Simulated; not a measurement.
Entries from a set of simulations; values are calculated unless marked as measured.

### A ladder of settings on Ge(100) slab, H on both faces (72 atoms)

The cell holds 72 atoms: 36 Ge and 36 H. Its edges and angles: a = 12.002 Å, b = 12.002 Å, c = 18.010 Å, α = 90.0°, β = 90.0°, γ = 90.0°. It derives from Ge (diamond-structure). diamond-structure Ge (a = 5.658 A), (100) slab of 4 atomic planes, 3 x 3 surface cells, H on the broken bonds of both faces, 12 A of vacuum; displaced by a Gaussian of 0.02 A. Regions: slab, 36 atoms (36 Ge); hydrogen, 36 atoms (36 H). Vacuum lies along c.

| Quantity | Value |
| --- | --- |
| method | Kohn-Sham DFT, PBE, PAW (set soft_2), plane waves (and 1 further level or step) |
| program | unnamed code |
| settings of one run | cutoff 420 eV, 1×1×1 k-mesh, fixed occupations |
| cost | 6 runs, 5.9 min in all on 4 threads of Arm Neoverse V2, shared host (the runs of this entry) |
| notes | One k-point samples the zone, so gaps and level spacings can miss the band edges. The program’s warnings: xc potential rough in thin density. The geometry was built by rule, was displaced at random and isn’t relaxed at this level: its force components are 0.35 eV/Å r.m.s. |
| free energy per atom | -2155.1961 eV/atom |
| r.m.s. force component | 0.3544 eV/Å |
| spacing of highest filled and lowest empty level | 1.691 eV |
| potential in mid-vacuum, over the Fermi level | 4.729 eV |
| wall time of the 6 DFT runs | 5.9 min |

Tightening the reference moves its forces by 0.30 % with a cutoff of 600 eV and 0.12 % with cutting off the images along the normal, within the tolerance. No finished run tests a denser k-mesh on its own, so convergence there is open. Of the other numerical variants, scf.initial_density.chi_scale = 0.1, scf.mixing.algorithm = "broyden" and scf.mixing.beta = 0.1 (0.002 %) stays within 1 % of the reference. Among the changes of functional, dispersion, potentials or spin set against this reference, functional r2SCAN (500 eV) moves the forces most, by 114 meV/Å r.m.s. (32 %).

[Hosts, paths, dates, database ids (printed as entryN), source tags and the programs' standing remarks are cut or masked in the printed files.]
